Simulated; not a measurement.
Computed results, one entry a study.

```
! title: Simulated STM of Ti2C(OH)2 MXene, 2 layers, AB
! method: plane-wave DFT, PBE-D4, built-in PAW; Tersoff-Hamann images (and 3 further levels or steps)
! program: unnamed code
! settings of one run: cutoff 600 eV, 24×24×1 k-mesh, Fermi-Dirac occupations, smearing width 0.05 eV, surface Ti2C(OH)2 MXene, 2 layers, AB, biases (-0.8, -2, -3, 0.8, 2, 3) V, heights (3.5) Å
! cost: 6 runs, 15 min in all on 4 threads of Arm Neoverse V1, shared host (the runs of this entry)
! notes: The program’s warnings: xc potential rough in thin density. The first relaxation ran with spin and lost its moment, and the later runs have none; other magnetic states were not tried. The MXene’s terminations sit over the metal atoms of its far layer; the site over carbon or nitrogen, which some compounds prefer, was not run.
! work function: 1.96 eV
! filled states, sample bias -0.8 V, setpoint the mean density at 3.5 Å: corrugation 0.018 Å, highest over H
! filled states, sample bias -2 V, setpoint the mean density at 3.5 Å: corrugation 0.018 Å, highest over H
! filled states, sample bias -3 V, setpoint the mean density at 3.5 Å: corrugation 0.018 Å, highest over H
! empty states, sample bias +0.8 V, setpoint the mean density at 3.5 Å: corrugation 0.019 Å, highest over H
CELL_PARAMETERS angstrom
3.04906 0.00000 0.00000
-1.52453 2.64056 0.00000
0.00000 0.00000 33.21089
ATOMIC_POSITIONS crystal
H 0.33333 0.66667 0.25594
O 0.33333 0.66667 0.28518
Ti 0.66667 0.33333 0.32343
C 0.00000 0.00000 0.35777
Ti 0.33333 0.66667 0.39236
O 0.66667 0.33333 0.43004
H 0.66667 0.33333 0.45944
H 0.66667 0.33333 0.54056
O 0.66667 0.33333 0.56996
Ti 0.00000 0.00000 0.60764
C 0.33333 0.66667 0.64223
Ti 0.66667 0.33333 0.67657
O 0.00000 0.00000 0.71482
H 0.00000 0.00000 0.74406
```

[Logs are printed without paths, hosts, clocks, repeated set-up lines and the standing remarks that a program may print on its own settings, such as how far it seeks lower states.]

[Hosts, paths, dates, database ids (printed as entryN), source tags and the programs' standing remarks are cut or masked in the printed files.]
